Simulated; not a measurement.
# AlRh (Pm-3m): coupling and resistivity against added charge, part 2 of 5

Wanted: the effect of band filling on phonon scattering in AlRh (Pm-3m).

DFT PBEsol, scalar-relativistic, plane waves, PAW; PAW set soft_1.

So far. Step 2 (Relaxing cell and atoms): The largest force is now zero by symmetry and the largest stress component 0.0026 GPa, small enough for phonons. The relaxed cell has a = 2.972 Å (conventional setting).

### 3. Coupling and resistivity: q 2×2×2, k 8×8×8, scattering 12×12×12

Phonons, couplings and the Boltzmann equation in one run.

input.yaml

```yaml
crystal:
  lattice:
    - [2.9716264941, 0.0, 0.0]
    - [0.0, 2.9716264941, 0.0]
    - [0.0, 0.0, 2.9716264941]
  atoms:
    - { symbol: Al, position: [0.0, 0.0, 0.0] }
    - { symbol: Rh, position: [0.5, 0.5, 0.5] }
kpoints:
  mp_grid: { grid: [8, 8, 8] }
hamiltonian:
  xc: pbesol
  pseudopotentials: { kind: paw, paw: { folder: soft_1 }, xc_functional: pbe }
scf:
  occupations: { method: methfessel_paxton, width: 0.2 }
output:
  eigenvalues: true
phonons:
  method: dfpt
  qmesh: [2, 2, 2]
  temperatures: { t_max: 1000, t_step: 50 }
  qpath:
    path:
      - [[0.0, 0.0, 0.0], [0.0, 0.5, 0.0], [0.5, 0.5, 0.0], [0.0, 0.0, 0.0], [0.5, 0.5, 0.5], [0.0, 0.5, 0.0]]
      - [[0.5, 0.5, 0.5], [0.5, 0.5, 0.0]]
    npoints: 10
  electrical_resistivity:
    mesh: [12, 12, 12]
    temperatures: [20.0, 50.0, 77.0, 100.0, 150.0, 200.0, 300.0, 400.0, 600.0, 800.0]
```

The run is started by

```bash
dft run input.yaml --threads 4 --pin off --max-ram 12288MiB --backend cpu --events-out ev --progress --plain --runs-dir out
```

Numbers of over 12 decimals in the logs are rounded to 6 here.

Output:

```text
[...]
Crystal: 2 atoms, lattice volume = 26.241 Å³
Basis set: ecut = 420 eV, 485 PW (Γ), exchange–correlation on 40×40×40 points (8 copies of the dense FFT grid, shifted against one another)
Bands: 14, of which v1, the nominal top of the filled ones, is band 10 counted from 1 (9 counted from 0)
Symmetry: 48 space group operations
k-points: 35 of 512
[...]
SCF iter   1: F=—  HF=-6866.439253 eV  |F-HF|=—  |Δ(HF+E_count)|=         —  Δρ=1.20e-1  dr2=4.16e0  ethr=3.10e-3  ⟨swp⟩=4.0  Hψ=2322  notcnv=0
[...]
SCF iter   8: F=-6865.508267 eV  HF=-6865.508267 eV  |F-HF|=9.09e-13  |Δ(HF+E_count)|=  4.37e-11  S|Δr|=    0.00e0  Δρ=8.65e-8  dr2=9.65e-13  ethr=1.00e-12  ⟨swp⟩=5.2  Hψ=1968  notcnv=0
SCF 1 converged in 8 iterations: F = -6865.508267 eV  dr2 = 9.65e-13
[...]
iter 1 solved again at ethr=1.94e-8 eV; its pass at ethr=3.10e-3 eV (dr2=3.87e-6 eV) is discarded
SCF iter   1: F=—  HF=-6865.508267 eV  |F-HF|=—  |Δ(HF+E_count)|=         —  Δρ=1.80e-7  dr2=1.32e-11  ethr=1.94e-8  ⟨swp⟩=3.0  Hψ=3751  notcnv=0
eigensolver tolerance schedule: the retry pair's looser diagonalisation over-reported the residual by 293079.42 of it (diagonalisation noise at an unbounded share of the residual, at the tolerance the schedule requests for it); recorded, not acted on — ethr = c·dr2/N_el stays at c = 1.0e-1
[...]
SCF iter   2: F=—  HF=-6865.508267 eV  |F-HF|=—  |Δ(HF+E_count)|=   4.02e-7  S|Δr|=    0.00e0  Δρ=1.48e-7  dr2=7.96e-12  ethr=1.00e-12  ⟨swp⟩=2.2  Hψ=1946  notcnv=0
SCF iter   3: F=-6865.508267 eV  HF=-6865.508267 eV  |F-HF|=1.82e-12  |Δ(HF+E_count)|=  1.82e-12  S|Δr|=    0.00e0  Δρ=8.20e-8  dr2=2.59e-12  ethr=1.00e-12  ⟨swp⟩=1.0  Hψ=1120  notcnv=0
SCF 2 converged in 3 iterations: F = -6865.508267 eV  dr2 = 2.59e-12
phonons: the bands overlap, so this run is a metal and interpolates without the dipole-dipole term. If the crystal is really an insulator or semiconductor, its LO-TO splitting is missing
NSCF: frozen V_eff on 35 k-points
[...]
DFPT response loops at q = (0, 0, 0) (fractional): preconditioner auto → Kerker (q_TF=auto, 2.608 Å⁻¹) (partly filled bands, converged f_vac=0.000); β = 1.00, the filter's whole step (`scf.mixing.beta` (0.50) is not read by the response loops under this deck's `scf.mixing.preconditioner`; to damp them name `kerker` or `kerker_dos`, under which they read `scf.mixing.beta`, and type it under 1.00, their step now; both keys bind the ground state too); Broyden in place of MSR1
[...]
SCF iter   1: F=—  HF=-6866.439253 eV  |F-HF|=—  |Δ(HF+E_count)|=         —  Δρ=1.20e-1  dr2=4.16e0  ethr=3.10e-3  ⟨swp⟩=4.0  Hψ=2322  notcnv=0
[...]
SCF iter   8: F=-6865.508267 eV  HF=-6865.508267 eV  |F-HF|=9.09e-13  |Δ(HF+E_count)|=  4.18e-11  S|Δr|=    0.00e0  Δρ=8.61e-8  dr2=9.63e-13  ethr=1.00e-12  ⟨swp⟩=3.0  Hψ=1094  notcnv=0
SCF 3 converged in 8 iterations: F = -6865.508267 eV  dr2 = 9.63e-13
[...]
SCF converged after 8 iterations
Stability not checked: this state was not tested for a lower state beside it, because cold or Methfessel-Paxton smearing, or corrected tetrahedra, fill the levels in a way that the test cannot read (fill_not_monotonic; see scf.lower_state_search)
Free energy (F): -6865.508267 eV
[...]
Internal energy: -6865.507043 eV  (E = F + TS)
E sigma→0 (E₀):  -6865.507961 eV
Entropy (-TS):   -0.001225 eV (-0.612 meV/atom)
Fermi energy:    17.166569 eV
[...]
--- Band table (eV; the first three rows and the last of 35) ---
  k-point 0: bands = [... 6 lower, 12.0849, 15.4038, 15.4038, 15.4038, 22.1728, 22.1728, 22.1728, 26.6861]
  k-point 1: bands = [... 6 lower, 12.1787, 15.1211, 15.1211, 15.4342, 20.7667, 22.6959, 22.6959, 26.1908]
  k-point 2: bands = [... 6 lower, 12.4134, 14.5420, 14.5420, 15.5087, 18.7472, 23.9978, 23.9978, 25.1060]
  k-point 34: bands = [... 6 lower, 11.1742, 16.6582, 16.6582, 18.9331, 19.9344, 19.9344, 19.9344, 23.8994]
--- Phonons (Γ-DFPT): 2 representative perturbations + reference (Σ response iterations 7) ---
  ASR residual: 4.994e-5 → 0.000e0 eV/Å²; symmetrization residual: 6.121e-7 eV/Å²
  ASR residual per site (eV/Å²): 7.92e-6 4.99e-5
  Γ frequencies (cm⁻¹): 0.00 0.00 0.00 288.44 288.44 288.44
--- Phonons (arbitrary-q DFPT): 4 irreducible q on the 2×2×2 mesh ---
  q = [0.0000, 0.0000, 0.0000] (star 1, of the zone-centre solve; hermiticity 1.87e-7, symmetrization 6.31e-13): -0.00 0.00 0.00 288.44 288.44 288.44
  q = [0.0000, 0.0000, -0.5000] (star 3, 4 solved perturbations in 400 linear systems a pass and spin channel, the states on 125 of 512 k-point pairs; hermiticity 1.08e-8, symmetrization 6.13e-9): 138.36 138.36 220.08 280.62 280.62 385.13
[...]
q = [-0.5000, -0.5000, -0.5000] (star 1, 2 solved perturbations on 75 of 512 k-point pairs; hermiticity 5.02e-11, symmetrization 2.51e-11): 199.08 199.08 199.08 333.54 333.54 333.54
  sum rule: each row above includes the acoustic sum rule's correction from the zone centre's row sums; it moved no ω² by more than (0.36 cm⁻¹)²
  mesh force constants: q→R imaginary residual 1.73e-17; ASR residual 4.994e-5 → 0.000e0 eV/Å²; symmetrization residual 1.066e-14 eV/Å²
  interpolated dispersion: 62 rows × 6 modes
  density of states and harmonic sums: on the 22×22×22 q-mesh, interpolated from the force constants of a 2×2×2 supercell (no non-analytic term)
  largest difference from the sums on the solved wave vectors: F 6.41e-2 eV, S 9.64e-5 and C_V 3.23e-5 eV/K
  zero-point energy: 0.087766 eV/cell   skipped modes (ω ≤ 0): 3   left out of the sums: 4.70e-5 of the cell's modes: C_V's classical limit lies that fraction below 3 k_B per atom; for a crystal, a wire or a layer, F and S can be off by more, and a phonons.interpolated_qmesh denser along its periods is the remedy for the sampling
--- Electrical resistivity: potentials and phonons of a 2×2×2 supercell ---
  scattering by harmonic phonons alone, with no dipole-dipole term; scattering by other electrons, impurities, surfaces and spin disorder is left out, and so is spin–orbit coupling
  the resistivity is that of a variational response, whose dependence on the energy is improved iteratively
  at the Fermi level of each mesh (of a tensor a third of its trace):
           mesh   spin    states/(eV spin)  plasma energy (eV)         λ      λ_tr    ħω_log (meV)
       12×12×12                     0.2331              4.3892    0.1155    0.1130          21.028
          6×6×6                     0.2896              3.7532    0.1338    0.1582          21.896
          3×3×3                     0.1948              5.0960    0.1723    0.1719          23.112
  resistivity on the deck's mesh, µΩ·cm:
     T (K)       trace/3  mesh converged            xx            yy            zz    lowest order   relaxation time
     20.00     1.3278e-3              no     1.3278e-3     1.3278e-3     1.3278e-3       3.3605e-3         2.0782e-3
     50.00     1.2678e-1              no     1.2678e-1     1.2678e-1     1.2678e-1       2.3317e-1         1.3579e-1
     77.00     5.2923e-1              no     5.2923e-1     5.2923e-1     5.2923e-1       7.6566e-1         5.1062e-1
    100.00      1.0191e0              no      1.0191e0      1.0191e0      1.0191e0        1.3245e0         9.5100e-1
    150.00      2.2513e0              no      2.2513e0      2.2513e0      2.2513e0        2.6398e0          2.0709e0
    200.00      3.5207e0              no      3.5207e0      3.5207e0      3.5207e0        3.9731e0          3.2388e0
    300.00      5.9746e0              no      5.9746e0      5.9746e0      5.9746e0        6.6207e0          5.5064e0
    400.00      8.3340e0              no      8.3340e0      8.3340e0      8.3340e0        9.3470e0          7.6872e0
    600.00      1.2889e1              no      1.2889e1      1.2889e1      1.2889e1        1.5480e1          1.1887e1
    800.00      1.7241e1              no      1.7241e1      1.7241e1      1.7241e1        2.2686e1          1.5882e1
  mean free path at 20 K (of a tensor a third of its trace): 284264 nm by what each carries, 142201 by the Fermi surface alone
[...]
the resistivity times a path that all electrons share, by the Fermi surface of the deck's mesh alone (a third of the trace): 1.888e-15 Ω·m²
  not converged in the mesh (λ; λ_tr; the resistivity at 20 K by 18.68 %; the resistivity at 50 K by 77.67 %; the resistivity at 77 K by 78.05 %; the resistivity at 100 K by 77.64 %; the resistivity at 150 K by 77.05 %; the resistivity at 200 K by 76.51 %; the resistivity at 300 K by 75.38 %; the resistivity at 400 K by 74.32 %; the resistivity at 600 K by 72.48 %; the resistivity at 800 K by 70.90 %): between neighb [...]
  vibrations of 8 cells: unjudged by the run; compare a larger repeat
  the changes of the potential over all sites missed a rigid shift's by 0.00 % (the site terms' by 0.10 %)
  between the force constants' wavevectors the phonons are obtained by Fourier interpolation alone: along a vector of fewer than three repeats the shortest translation of the supercell is 5.943 Å, and under 7.500 Å the phonon self-energy is left out by default: enlarge phonons.supercell (under dfpt, phonons.qmesh)
```

Elapsed: 15 s, on 4 threads of Intel Xeon Platinum 8375C at 2.90GHz (Ice Lake), shared host; peak memory 0.62 GiB; 51 s of CPU time.

In the SCF lines HF is the Harris–Foulkes energy and dr2 the Hartree energy of the density residual, in eV; the loop may stop once dr2 is under the threshold and the program's other checks hold. Hψ counts applications of the Hamiltonian.

Numbers from this step:

```yaml
zero_point_energy: 0.08777 eV/cell
share_of_imaginary_modes_in_the_plain_interpolation_between_solved_wavevectors: 0
highest_frequency_solved_or_plainly_interpolated: 385.1 cm⁻¹
debye_temperature_second_moment: 465 K
resistivity_at_300_k: 5.975 μΩ cm
coupling_constant_lambda: 0.1155
density_of_states_at_the_fermi_level: 0.2331 states/eV a spin and cell
log_mean_phonon_energy_omega_log: 21.03 meV
transport_coupling_constant_lambda_tr: 0.113, 0.113, 0.113 (xx, yy, zz)
drude_plasma_energy: 4.389, 4.389, 4.389 eV (xx, yy, zz)
resistivity_times_mean_free_path: 18.88, 18.88, 18.88 × 10⁻¹⁶ Ω m² (xx, yy, zz)
second_moment_phonon_energy_omega: 24.47 meV, from the broadened α²F curve
coupling_lambda_by_branch: 0.0555, 0.0188, 0.0196, 0.00425, 0.00585, 0.0115 (branches by rank of frequency)
```

Solved on the 2×2×2 mesh alone; all other wavevectors are interpolated. The phonon branches at the labelled points (cm⁻¹):

```tsv
point	branch 1	branch 2	branch 3	branch 4	branch 5	branch 6
Γ	0	0	0	288	288	288
halfway	96	96	161	285	285	338
X	138	138	220	281	281	385
halfway	144	161	188	270	316	360
M	150	167	167	258	340	340
halfway	121	133	181	278	312	336
Γ	0	0	0	288	288	288
halfway	154	154	172	310	319	319
R	199	199	199	334	334	334
halfway	157	178	183	298	316	347
X	138	138	220	281	281	385
jump to R	199	199	199	334	334	334
halfway	176	184	184	298	336	336
M	150	167	167	258	340	340
```

The phonon branches as a text plot (rows in cm⁻¹):

```
    377 |      ****                                    ***
    361 |     *    *                                 **
    345 |   **      *********                     ***         ***
    329 |           ***  **  **            *********      ****
    313 |  *       *       *** *     ******       ****     **
    297 |**       *           **** *****            ****     *
    281 |***********       **********                 ****    *
    265 |           *******                                    **
    249 |
    233 |
    217 |      ***                                      **
    201 |     *   **                        ******    **  **
    185 |    *      *    *****             **    *****     ***
    168 |   *       ******    *        *****       * *       ****
    152 |         ***********        ** *           ****       **
    136 |      *****      **** *       *               ***
    120 |     *              **
    104 |  * *                *     ***
     88 |   *                  **
     72 | *                         *
     56 |  *                    ** *
     40 |**                      * *
     24 |*                       *
      8 |                         *
         Γ      X      M          Γ            R        X|R     M
```

The Eliashberg function α²F has structure finer than the step of the table below, so its rows give means over 2 meV, whole bins alone (the curve runs from 0.187 to 47.6 meV). Peaks (meV: height): α²F 18.8: 0.164, 22.6: 0.136, 35.6: 0.0646, 42.7: 0.0517; α²F tr 18.5: 0.124, 22.6: 0.14, 35.6: 0.0528, 43.5: 0.0629.

Eliashberg function α²F against phonon energy; means over each step:

```tsv
phonon energy (meV)	α²F	α²F tr
2	5.0e-6	0
4	2.1e-4	5.3e-5
6	0.00139	4.6e-4
8	0.00380	0.00135
10	0.00613	0.00302
12	0.00961	0.00651
14	0.0153	0.0142
16	0.0251	0.0356
18	0.105	0.107
20	0.134	0.103
22	0.105	0.0972
24	0.0314	0.0355
26	0.00180	0.00408
28	1.6e-5	4.8e-5
30	0	0
32	9.0e-4	6.5e-4
34	0.0107	0.0148
36	0.0387	0.0362
38	0.0310	0.0350
40	0.0298	0.0313
42	0.0420	0.0458
44	0.0398	0.0611
46	0.0217	0.0480
```

Resistivity, by row:

```tsv
T (K)	ρ_xx (μΩ cm)	ρ_yy	ρ_zz	ρ by Ziman's lowest order, mean	ρ by relaxation times, mean	within 2 % of the coarser mesh
20	0.001328	0.001328	0.001328	0.00336	0.002078	no
50	0.1268	0.1268	0.1268	0.2332	0.1358	no
77	0.5292	0.5292	0.5292	0.7657	0.5106	no
100	1.019	1.019	1.019	1.325	0.951	no
150	2.251	2.251	2.251	2.64	2.071	no
200	3.521	3.521	3.521	3.973	3.239	no
300	5.975	5.975	5.975	6.621	5.506	no
400	8.334	8.334	8.334	9.347	7.687	no
600	12.89	12.89	12.89	15.48	11.89	no
800	17.24	17.24	17.24	22.69	15.88	no
```

Some points of the scattering mesh along the symmetry lines, up to three branches each (those of largest λ), at most 39 rows; the frequencies are those of the scattering step, which can differ from the solved and plainly interpolated ones; single rows converge slowly. Mode couplings:

```tsv
q1	q2	q3	branch	ħω (meV)	λ_q	half width (meV)
0	0.3333	0	1	14.69	0.00463	7.32e-4
0	0.3333	0	2	14.69	0.00463	7.32e-4
0	0.3333	0	6	44.85	0.0828	0.122
0.1667	0.5	0	2	18.82	0.0458	0.0119
0.1667	0.5	0	3	24.94	0.00853	0.00389
0.1667	0.5	0	6	46.12	0.0281	0.0438
0.5	0.5	0	2	20.68	0.039	0.0122
0.5	0.5	0	3	20.68	0.039	0.0122
0.5	0.5	0	5	42.14	0.00677	0.0088
0.1667	0.1667	0	2	12.31	0.0259	0.00288
0.1667	0.1667	0	3	18	0.0781	0.0185
0.1667	0.1667	0	5	37.18	0.0476	0.0481
0.25	0.25	0.25	3	21.31	0.0096	0.00319
0.25	0.25	0.25	5	39.54	0.00155	0.00178
0.25	0.25	0.25	6	39.54	0.00155	0.00178
0.4167	0.5	0.4167	1	23.75	0.00116	4.79e-4
0.4167	0.5	0.4167	2	24.23	6.58e-5	2.83e-5
0.4167	0.5	0.4167	3	24.44	8.32e-4	3.64e-4
0.0833	0.5	0.0833	1	17.46	0.0138	0.00308
0.0833	0.5	0.0833	3	25.91	0.00686	0.00337
0.0833	0.5	0.0833	6	46.9	0.0114	0.0183
0.5	0.5	0.3333	1	23.32	0.172	0.0684
0.5	0.5	0.3333	2	23.77	0.0113	0.00469
0.5	0.5	0.3333	3	23.77	0.0113	0.00469
0.5	0.5	0	2	20.68	0.039	0.0122
0.5	0.5	0	3	20.68	0.039	0.0122
0.5	0.5	0	5	42.14	0.00677	0.0088
```

Largest shares of lambda; single rows converge slowly. Strongest modes:

```tsv
q1	q2	q3	star	branch	ħω (meV)	λ_q	half width (meV)
0.1667	0.3333	0.4167	48	1	19.33	0.1485	0.04062
0.1667	0.4167	0.4167	24	1	19.83	0.207	0.05959
0.25	0.4167	-0.5	24	1	21.32	0.193	0.06425
0.1667	0.3333	-0.5	24	1	19.33	0.1797	0.04917
0.1667	0.4167	-0.5	24	1	19.96	0.1775	0.05178
0.25	0.3333	0.4167	48	1	20.48	0.08872	0.02723
0.08333	0.3333	0.4167	48	1	18.4	0.08827	0.02187
0.1667	0.25	0.4167	48	1	18.63	0.08336	0.02119
```

300 K. Cumulative share of the conductivity, along x against mean free path:

```tsv
mean free path (nm)	cumulative share of the conductivity, along x
7.08	0.00401
7.94	0.0143
8.91	0.0199
10	0.0393
11.2	0.0480
12.6	0.0736
14.1	0.0882
15.8	0.103
17.8	0.139
19.9	0.188
22.4	0.239
25.1	0.244
28.2	0.252
31.6	0.262
35.5	0.291
39.8	0.309
44.7	0.391
50.1	0.601
56.2	0.641
63.1	0.733
70.8	0.884
```

Resistivity by mesh:

```tsv
mesh	T (K)	mean rho (μΩ cm)
12x12x12	20	0.001328
12x12x12	300	5.975
12x12x12	800	17.24
6x6x6	20	0.001576
6x6x6	300	10.48
6x6x6	800	29.46
3x3x3	20	2.68e-4
3x3x3	300	5.425
3x3x3	800	14.68
```

Harmonic mean-square displacement, third of the trace. U eq, by row:

```tsv
T (K)	Al1 U_eq (Å²)	Rh2 U_eq (Å²)
0	0.00221	0.00105
100	0.00245	0.00141
300	0.00431	0.00328
600	0.0079	0.00637
```

No LO-TO term; unit eigenvectors of the mass-weighted matrix. The modes at Γ (shares of kinetic energy by element, %):

```tsv
mode	frequency (cm⁻¹)	symmetry	Al %	Rh %
1	0.0	T1u	21	79
2	0.0	T1u	21	79
3	0.0	T1u	21	79
4	288.4	T1u	79	21
5	288.4	T1u	79	21
6	288.4	T1u	79	21
```

Displacements in mode 4 (288.4 cm⁻¹), the largest set to 1:
```
Al1  0.00 -0.01  1.00
Rh2  0.00  0.00 -0.26
```

By its own test the run is not converged in the mesh. λ = 0.116 and 5.97 μΩ cm at 300 K. The run's own test puts 75 % between its two finest meshes on the component of the resistivity at 300 K that moves most, so it is not converged. By the run's own test λ moves by 16 % between its two finest scattering meshes.

(Part 2 of 5 ends here.)

[Logs are printed without paths, hosts, clocks, repeated set-up lines and the standing remarks that a program may print on its own settings, such as how far it seeks lower states.]

[Hosts, paths, dates, database ids (printed as entryN), source tags and the programs' standing remarks are cut or masked in the printed files.]
